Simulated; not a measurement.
## Moving the knobs of a GW run on MoSi2N4/MoSi2N4 (MoSi2N4 type bilayer)

Aim: change settings of a G0W0 run on MoSi2N4/MoSi2N4 (MoSi2N4 type bilayer) and see what moves.

Main program and level: unnamed code; G0W0 on PBE, plane waves, PAW; PAW set soft_1.

### Step 1. Set-up

The cell holds 14 atoms: 2 Mo, 8 N and 4 Si. Cell: a = 2.894 Å, b = 2.894 Å, c = 56.700 Å, α = 90.0°, β = 90.0°, γ = 120.0°. Regions: layer 1 (MoSi2N4), 7 atoms (1 Mo, 4 N and 2 Si); layer 2 (MoSi2N4), 7 atoms (1 Mo, 4 N and 2 Si). Vacuum lies along c.

Coordinates:

```xyz
14
Lattice="2.8945 0.0000 0.0000 -1.4472 2.5067 0.0000 0.0000 0.0000 56.7000" Properties=species:S:1:pos:R:3
Mo    0.0000    0.0000   23.4621
N     0.0000    1.6711   24.7044
N     0.0000    1.6711   22.2191
Si    0.0000    1.6711   26.4434
Si    0.0000    1.6711   20.4791
N     1.4472    0.8356   26.9460
N     1.4472    0.8356   19.9687
Mo    0.0000    0.0000   33.2379
N     1.4472    0.8356   34.4809
N     1.4472    0.8356   31.9956
Si    1.4472    0.8356   36.2209
Si    1.4472    0.8356   30.2566
N     0.0000    1.6711   36.7313
N     0.0000    1.6711   29.7540
```

The structure was relaxed with PBE-D3(BJ). The runs that relaxed it are not among those shown. The Coulomb interaction is cut off across the vacuum.

### Step 2. The base run: 6×6×1 mesh, 381 empty bands, screening to 55 eV, PAW set soft_1 files

Now the one-shot GW correction: screening in the RPA, then the self-energy of the levels asked for. This step takes PAW set soft_1 files.

Input file input.yaml:

```yaml
crystal:
  lattice:
    - [2.8944902083, 0.0, 0.0]
    - [-1.4472451041, 2.5067020514, 0.0]
    - [0.0, 0.0, 56.7]
  atoms:
    - { symbol: Mo, position: [0.0, 0.0, 0.4137932901] }
    - { symbol: "N", position: [0.3333333333, 0.6666666667, 0.4357039036] }
    - { symbol: "N", position: [0.3333333333, 0.6666666667, 0.3918716826] }
    - { symbol: Si, position: [0.3333333333, 0.6666666667, 0.4663730812] }
    - { symbol: Si, position: [0.3333333333, 0.6666666667, 0.3611838387] }
    - { symbol: "N", position: [0.6666666667, 0.3333333333, 0.4752382644] }
    - { symbol: "N", position: [0.6666666667, 0.3333333333, 0.3521819916] }
    - { symbol: Mo, position: [0.0, 0.0, 0.5862067099] }
    - { symbol: "N", position: [0.6666666667, 0.3333333333, 0.6081283174] }
    - { symbol: "N", position: [0.6666666667, 0.3333333333, 0.5642960964] }
    - { symbol: Si, position: [0.6666666667, 0.3333333333, 0.6388161613] }
    - { symbol: Si, position: [0.6666666667, 0.3333333333, 0.5336269188] }
    - { symbol: "N", position: [0.3333333333, 0.6666666667, 0.6478180084] }
    - { symbol: "N", position: [0.3333333333, 0.6666666667, 0.5247617356] }
  periodic: [true, true, false]
kpoints:
  mp_grid: { grid: [6, 6, 1] }
hamiltonian:
  xc: pbe
  pseudopotentials: { kind: paw, paw: { folder: soft_1 } }
scf:
  occupations: { method: fixed }
  convergence: { dr2_threshold: 1.0e-10 }
gw:
  n_empty_bands: 381
  ecut_chi: 55.0
  qp_bands: [v4, c4]
  qp_kpoints: band_edges
  screening: { model: contour_deformation }
```

The run is started by

```console
$ dft run input.yaml --threads 8 --pin off --max-ram 17510MiB --backend cpu --events-out ev --progress --plain --runs-dir out
```

Numbers of over 12 decimals in the logs are rounded to 6 here.

Output:

```text
Engine: dft, aarch64-unknown-linux-gnu
Pseudopotentials: kind: paw
Pseudopotential: Mo, paw, valence charge 14, recommended cutoff 420 eV (normal), soft_1/Mo.paw
Pseudopotential: N, paw, valence charge 5, recommended cutoff 420 eV (normal), soft_1/N.paw
Pseudopotential: Si, paw, valence charge 4, recommended cutoff 420 eV (normal), soft_1/Si.paw
Functional definition: PBE
  parameter kappa = 0.804
  parameter beta = 0.066725
  exchange = pbe_x(kappa = kappa, mu = beta*pi^2/3)
  correlation = pbe_c(beta = beta)
Crystal: 14 atoms, lattice volume = 411.394 Å³
Basis set: ecut = 420 eV, 8049 PW (Γ)
Bands: 56, of which v1, the nominal top of the filled ones, is band 42 counted from 1 (41 counted from 0)
Symmetry: 12 space group operations
Space group: P-3m1 (ITA 164), of the structure as read, at distance tolerance 7.4e-5 Å
k-points: 7 of 36
Non-local potential: Mo, projectors of the file, l = 0: 3, l = 1: 2, l = 2: 2, l = 3: 1
Non-local potential: N, projectors of the file, l = 0: 2, l = 1: 2, l = 2: 1
Non-local potential: Si, projectors of the file, l = 0: 2, l = 1: 2, l = 2: 1
PAW form: soft (Blöchl's): semilocal exchange-correlation on the pseudo side does not see the compensation charge
PAW one-centre angular grid: Mo, 590 points (default); XC on 64 Gauss nodes
PAW one-centre angular grid: N, 110 points (default); XC on 64 Gauss nodes
PAW one-centre angular grid: Si, 110 points (default); XC on 64 Gauss nodes
Initial density: superposition of atomic densities (neutral atoms: chi_scale 0, normalization atom)
Initial wavefunctions: pseudopotential atomic-orbital guess
Functional: x = pbe(κ = 0.804, μ = 0.219515), c = pbe(β = 0.066725)
SCF iter   1: F=—  HF=-15559.615714 eV  |F-HF|=—  |Δ(HF+E_count)|=         —  Δρ=1.23e-1  dr2=7.30e1  ethr=3.10e-3  ⟨swp⟩=7.6  Hψ=2333  notcnv=0  defer=79
preconditioner: auto → Resta (q_TF=auto, 2.094 Å⁻¹)  ε∞=2.2  [insulator: Δε(μ)=1.928 eV  Ē_g=13.788 eV  n_scr=36 (ndim 8)  ℏωp=15.1 eV  f_vac=0.641  ε∞_Penn≈2.2  vacuum switching on, ρ_ref=1.4e-2 e/Å³]
SCF iter   2: F=—  HF=-15544.612414 eV  |F-HF|=—  |Δ(HF+E_count)|=    1.50e1  Δρ=7.08e-2  dr2=3.09e1  ethr=3.10e-3  ⟨swp⟩=6.0  Hψ=1533  notcnv=0  defer=75
SCF iter   3: F=—  HF=-15540.671561 eV  |F-HF|=—  |Δ(HF+E_count)|=    3.94e0  Δρ=2.59e-2  dr2=2.97e0  ethr=3.10e-3  ⟨swp⟩=4.9  Hψ=999  notcnv=0  defer=76
SCF iter   4: F=—  HF=-15540.151546 eV  |F-HF|=—  |Δ(HF+E_count)|=   5.20e-1  Δρ=1.15e-2  dr2=3.17e-1  ethr=3.10e-3  ⟨swp⟩=2.7  Hψ=636  notcnv=0  defer=75
SCF iter   5: F=—  HF=-15540.200975 eV  |F-HF|=—  |Δ(HF+E_count)|=   4.94e-2  Δρ=5.19e-3  dr2=1.76e-1  ethr=3.78e-4  ⟨swp⟩=3.0  Hψ=784  notcnv=0  defer=80
[...]
E_nonlocal   = 656.467730
  E_hartree    = 351595.046365
  E_xc         = -1064.209305
  E_vxc        = -1247.229821  (∫ρ·V_xc dr)
  E_paw        = -9494.539635  (= ΣΔE_a)
  E_vpaw       = -487.510989  (= ΣTr[D̂ρ^β])
  E_aug_tail   = 0.007219  (compensation charges beyond the density's cutoff)
  E_ewald      = 346509.007801
  E_smearing   = -0.000000  (= −TS)
  E_closure    = 0.000000  (closes the sum)
  Σ components = -15540.172451   (vs F -15540.172451, Δ=0.00e0)
--- Band table (eV; the first three rows and the last of 7) ---
  k-point 0: bands = [... 38 lower, -7.9062, -7.3434, -5.4120, -5.3055, -2.5623, -2.5623, -2.5615, -2.5615, ... 10 higher]
  k-point 1: bands = [... 38 lower, -7.6549, -7.3585, -5.9790, -5.9613, -2.7462, -2.6536, -2.6378, -2.6371, ... 10 higher]
  k-point 2: bands = [... 38 lower, -7.6937, -7.3556, -6.6459, -6.5777, -2.5447, -2.5363, -2.5343, -2.4470, ... 10 higher]
  k-point 6: bands = [... 38 lower, -7.6259, -7.6259, -5.7039, -5.7039, -3.6052, -3.6051, -1.2777, -1.2777, ... 10 higher]
  ° read free of the cell's end (the report's vacuum.weakly_bound_levels)
--- G₀W₀: contour deformation, 6 samples at zero and on the imaginary axis and 2 off it, 36 q-points, 381 empty bands' worth ---
  eigenvalues of the whole cell's RPA ε∞ on this k-mesh (on a slab, of 1 + 4πα/V) = 1.2713, 3.8644, 3.8644; static W/v taken at q = 0 is 0.357826
  gw.qp_kpoints: band_edges: 6 of 7 stored k-points solved, in 1 pass; an edge of the gap read off the rows below is read off those points alone
    valence top: of the k-points left out ik 4 came nearest to being solved in a further pass, in band 42 (counted from 1, as in the quasiparticle table): it holds the edge there only if its correction is more favourable than any solved in that band by at least 1.317 eV; those differ by 0.251 eV
    conduction bottom: of the k-points left out ik 4 came nearest to being solved in a further pass, in band 43 (counted from 1, as in the quasiparticle table): it holds the edge there only if its correction is more favourable than any solved in that band by at least 0.700 eV; those differ by 0.321 eV
    ik  band        ε_KS         Σx   Σc(E_QP)       V_xc       Z   E_QP_lin       E_QP  E_QP is
     0    39     -7.9062   -21.2111     3.7037   -17.3320  0.7581    -8.0822    -8.0816  root
     0    40     -7.3434   -21.5771     3.6746   -17.7988  0.7641    -7.4473    -7.4470  root
     0    41     -5.4120   -21.0086     1.4012   -19.9235  0.7610    -5.0972    -5.0960  root
     0    42     -5.3055   -21.1571     1.4785   -20.0107  0.7622    -4.9747    -4.9734  root
     0    43     -2.5623   -15.2273    -3.8147   -20.2060  0.7533    -1.3630    -1.3982  root
     0    44     -2.5623   -15.2273    -3.8147   -20.2060  0.7533    -1.3630    -1.3982  root
     0    45     -2.5615   -15.2318    -3.8144   -20.2105  0.7532    -1.3620    -1.3972  root
     0    46     -2.5615   -15.2318    -3.8144   -20.2105  0.7532    -1.3620    -1.3972  root
[...]
6    43     -3.6052   -17.2246    -3.2443   -21.5584  0.7567    -2.4911    -2.5158  root
     6    44     -3.6052   -17.2246    -3.2443   -21.5584  0.7567    -2.4911    -2.5158  root
     6    45     -1.2777   -16.0987    -5.0593   -22.2987  0.7315    -0.0848    -0.1369  root
     6    46     -1.2777   -16.0987    -5.0593   -22.2987  0.7315    -0.0848    -0.1369  root
[key lines of the parts left out:]
SCF converged after 16 iterations
Free energy (F): -15540.172451 eV
Fermi energy:    -5.305528 eV
```

Run time: 1.8 min. Hardware: 8 threads of Arm Neoverse V2, shared host; peak memory 4.6 GiB; 14 min of CPU time.

The column dr2 measures how far the density is from self-consistency, as an energy; F and HF (Harris–Foulkes) agree once it is small.

Numbers from this step:

- bands summed: 423
- plane waves in the screening matrix: 375
- q-points in the mesh: 36
- G0W0 gap on the mesh: 2.458 eV
- k of the valence top: 0, 0, 0
- k of the conduction bottom: 0.3333, 0.3333, 0
- starting gap on the mesh: 1.700 eV
- Z at the valence top: 0.7622
- Z at the conduction bottom: 0.7567
- least direct G0W0 gap on the computed points: 2.818 eV

The gap on the mesh goes from 1.70 eV to 2.46 eV, a correction of +0.76 eV. Between the two edge states, bare exchange in place of the xc potential would open the gap by 5.48 eV, and correlation takes back 4.72 eV.

### Step 3. Variant: coarser q mesh

Changes to input.yaml since step 2:

```diff
@@ -28,6 +28,5 @@
   occupations: { method: fixed }
-  convergence: { dr2_threshold: 1.0e-10 }
 gw:
-  n_empty_bands: 381
-  ecut_chi: 55.0
+  n_empty_bands: 934
+  ecut_chi: 100
   qp_bands: [v4, c4]
@@ -35 +34,2 @@
   screening: { model: contour_deformation }
+  q_mesh: [3, 3, 1]
```

Output:

```text
[...]
Crystal: 14 atoms, lattice volume = 411.394 Å³
Basis set: ecut = 420 eV, 8049 PW (Γ)
Bands: 56, of which v1, the nominal top of the filled ones, is band 42 counted from 1 (41 counted from 0)
[... 1 set-up line as in the run before ...]
[...]
k-points: 7 of 36
[...]
SCF iter   1: F=—  HF=-15559.615714 eV  |F-HF|=—  |Δ(HF+E_count)|=         —  Δρ=1.23e-1  dr2=7.30e1  ethr=3.10e-3  ⟨swp⟩=7.6  Hψ=2333  notcnv=0  defer=79
[...]
SCF iter  12: F=-15540.172451 eV  HF=-15540.172451 eV  |F-HF|=6.08e-9  |Δ(HF+E_count)|=   1.68e-8  Δρ=3.32e-6  dr2=3.22e-8  ethr=1.19e-10  ⟨swp⟩=28.0  Hψ=2987  notcnv=0
SCF 1 converged in 12 iterations: F = -15540.172451 eV  dr2 = 3.22e-8
[...]
NSCF: frozen V_eff on 7 k-points
WARN: eigensolver did not converge (k=0): 2 band(s) unlocked after 6 eigensolves, warm-restarted (20 sweeps on the last) at ethr=2.20e-11 eV (storage-precision floor; scheduled 1.00e-12 eV) (lowest unlocked band 979, counted from 0; max residual 1.72e-4 eV among the unlocked bands, 1.72e-4 eV over every band; other slots of this pass that fall short are told together in one closing line; warning suppressed until the next SCF loop or pass starts)
G₀W₀ screening: q 1/3
[... further progress lines ...]
SCF converged after 12 iterations
Free energy (F): -15540.172451 eV
[...]
Internal energy: -15540.172451 eV  (E = F + TS)
E sigma→0 (E₀):  -15540.172451 eV
Fermi energy:    -5.305747 eV
[...]
--- Band table (eV; the first three rows and the last of 7) ---
[...]
0    39     -7.9064   -21.2586     3.5323   -17.3320  0.7505    -8.3063    -8.3006  root *
     0    40     -7.3437   -21.5524     3.4537   -17.7988  0.7504    -7.6429    -7.6435  root *
     0    41     -5.4122   -21.1627     1.3277   -19.9235  0.7497    -5.3238    -5.3236  root *
     0    42     -5.3057   -21.2845     1.3867   -20.0107  0.7509    -5.1930    -5.1927  root *
     0    43     -2.5625   -15.1012    -4.3665   -20.2060  0.7442    -1.8114    -1.8242  root *
     0    44     -2.5625   -15.1012    -4.3665   -20.2060  0.7442    -1.8114    -1.8242  root *
     0    45     -2.5617   -15.1052    -4.3668   -20.2105  0.7442    -1.8104    -1.8232  root *
     0    46     -2.5617   -15.1052    -4.3668   -20.2105  0.7442    -1.8104    -1.8232  root *
     1    39     -7.6551   -21.6786     3.4895   -17.8994  0.7473    -7.9465    -7.9449  root
     1    40     -7.3587   -21.6308     3.4045   -17.9853  0.7507    -7.6010    -7.5997  root
     1    41     -5.9792   -21.1793     1.6975   -19.4748  0.7471    -5.9862    -5.9862  root
     1    42     -5.9616   -21.1814     1.7082   -19.4653  0.7477    -5.9695    -5.9695  root
     1    43     -2.7464   -14.7862    -4.1865   -19.5692  0.7534    -2.1423    -2.1499  root
     1    44     -2.6538   -14.9399    -4.1975   -19.7931  0.7506    -1.9884    -1.9981  root
     1    45     -2.6381   -15.3701    -4.4127   -20.5265  0.7454    -1.8816    -1.8945  root
     1    46     -2.6373   -15.3711    -4.4129   -20.5281  0.7454    -1.8803    -1.8932  root
[...]
6    43     -3.6054   -16.5248    -4.2450   -21.5584  0.7414    -2.8025    -2.8167  root
     6    44     -3.6054   -16.5248    -4.2450   -21.5584  0.7414    -2.8025    -2.8167  root
     6    45     -1.2779   -16.2034    -5.3203   -22.2987  0.7271    -0.4818    -0.5029  root
     6    46     -1.2779   -16.2034    -5.3203   -22.2987  0.7271    -0.4818    -0.5029  root
```

Run time: 5.6 min. Hardware: 8 threads; peak memory 14 GiB.

Against the base:

```csv
setting,base,variant
empty bands,381,934
screening cutoff (eV),55.0,100
q mesh,-,"[3, 3, 1]"
```

```csv
quantity,variant,base
starting gap on the mesh,1.700,1.700
G0W0 gap on the mesh,2.376,2.458
least direct G0W0 gap on the computed points,2.825,2.818
Z at the valence top,0.751,0.762
Z at the conduction bottom,0.741,0.757
```

### Step 4. Summary of results

```yaml
base: 2.46 eV, 1.8 min
coarser_q_mesh: 2.38 eV, 5.6 min
```

In words: Coarser q mesh: the gap moves by −0.08 eV and the time by a factor of 3.1; such settings are too crude to quote. The variant differs from the base in empty bands, screening cutoff and q mesh together, so the change can't be laid to one of them. All runs here use a coarse mesh and modest cutoffs; they test settings and are not final values. The mesh in the plane is coarse for a sheet; gap and any exciton binding can still move on denser ones. The many-body steps are scalar-relativistic: spin-orbit coupling is not in them.

[Paths, hosts, dates, memory and timing lines, banners, echoed tables and standing remarks are left out of the program output.]

[Logs are printed without paths, hosts, clocks, repeated set-up lines and the standing remarks that a program may print on its own settings, such as how far it seeks lower states.]

[Runs of the session that timed out or met a known fault of the program may be left out.]

[Cells called generated may have been cut or substituted from an entry of the Crystallography Open Database or the Materials Project.]

[Hosts, paths, dates, database ids (printed as entryN), source tags and the programs' standing remarks are cut or masked in the printed files.]
